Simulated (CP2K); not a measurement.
Consider fumaronitrile at its PBE geometry (Å).

```xyz
8

N     2.9665    0.5379   -0.1806
C     1.8667    0.2030    0.0299
C     0.5457   -0.2331    0.3262
C    -0.5457    0.2331   -0.3262
C    -1.8667   -0.2030   -0.0299
N    -2.9665   -0.5379    0.1806
H     0.4456   -0.9756    1.1197
H    -0.4456    0.9756   -1.1197
```

Method: CP2K XAS_TDP, all-electron GAPW, PBEh(45%), aug-cc-pVDZ, TDA, GW2X-corrected core level, no relativity.

Q: Where do the N K-edge lines lie, and how strong are they?

Leading lines: N1 399.88 eV. The leading line of an atom is its first one with 35 % of the strongest within 2.5 eV of its lowest line over the strength cut. Core ionisation energies at this level: N1 406.96 eV.

The first six lines of each atom with a strength over 0.0015:

| atom | energy (eV) | states | strength, one atom | above the computed threshold |
| --- | --- | --- | --- | --- |
| N1 (bonded to C), 2 alike | 399.88 | 1 | 0.0444 |  |
|  | 400.98 | 1 | 0.0551 |  |
|  | 405.03 | 1 | 0.0128 |  |
|  | 406.38 | 1 | 0.0016 |  |
|  | 407.24 | 1 | 0.0016 | yes |
|  | 407.27 | 1 | 0.0031 | yes |

Lines are vertical, at one geometry, with no vibrational structure. GW2X ionisation energies and lines can be off by 1 to 2 eV either way, and a good line position may hide errors that cancel. These values hold no scalar relativity, about 0.2 eV for N 1s. Rydberg lines, and the discretised continuum above threshold, depend on the basis and the box.

The run (CP2K, core-level spectrum, PBEh(45%), all-electron, C4H2N2, 8 atoms, basis aug-cc-pVDZ) took 18 s on 2 threads of Arm Neoverse V1, shared host.

[Banner, clock and machine lines of the logs are left out without a mark of their own.]

[Logs are printed without paths, hosts, clocks, repeated set-up lines and the standing remarks that a program may print on its own settings, such as how far it seeks lower states.]

[Hosts, paths, dates, database ids (printed as entryN), source tags and the programs' standing remarks are cut or masked in the printed files.]
